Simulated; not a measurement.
Records of electronic-structure calculations.

## BaTi2Ga2: relaxing a made-up structure

It takes space group I4/mmm (No. 139, tetragonal). Conventional cell: a = 4.842 Å, b = 4.842 Å, c = 10.840 Å, α = 90.00°, β = 90.00°, γ = 90.00°. Nearest to Ba lie 8 Ga at 3.63 Å and 10 Ti at 3.65 to 3.85 Å. Nearest to Ga lie 4 Ti at 2.60 Å and 4 Ga at 3.42 Å and 4 Ba at 3.63 Å. Ti has 4 Ga at 2.60 Å and 5 Ti at 3.53 to 3.91 Å and 5 Ba at 3.65 to 3.85 Å nearest. Farther neighbours are not listed.

```
Ba Ga Ti
1.0
    -2.42091    2.42091    5.42000
     2.42091   -2.42091    5.42000
     2.42091    2.42091   -5.42000
Ba Ga Ti
1 2 2
Cartesian
  0.0000 0.0000 0.0000
  2.4209 0.0000 2.7100
  0.0000 2.4209 2.7100
  0.0000 0.0000 7.1864
  0.0000 0.0000 3.6536
```

```yaml
method: DFT, PBE, plane-wave PAW, files of the set soft_1, scalar-relativistic, no spin, cell and ions relaxed at zero pressure; PAW set soft_1 (and 1 further level or step)
program: unnamed code
settings_of_one_run: cutoff 420 eV, 9×9×9 k-mesh, Fermi-Dirac occupations, smearing width 0.05 eV, PAW set soft 1
cost: 2 runs, 53 s in all on 4 threads of Intel Xeon Platinum 8488C (Sapphire Rapids), shared host (the runs of this entry)
notes: Bands cross the Fermi level, so it is a metal or semimetal at this level. Spin-orbit coupling is left out, which can matter for elements this heavy. The runs have no spin, and magnetism wasn’t tested.
space_group_relaxed: I4/mmm
conventional_cell: a = 4.842, b = 4.842, c = 10.840 Å; α = 90.0°, β = 90.0°, γ = 90.0°
volume_per_atom: 25.41 Å³ (guess 19.48)
```

BaTi2Ga2 relaxes to I4/mmm with a = 4.842, b = 4.842 and c = 10.840 Å. The guessed volume was 23 % too small.

[Logs are printed without paths, hosts, clocks, repeated set-up lines and the standing remarks that a program may print on its own settings, such as how far it seeks lower states.]

[Hosts, paths, dates, database ids (printed as entryN), source tags and the programs' standing remarks are cut or masked in the printed files.]
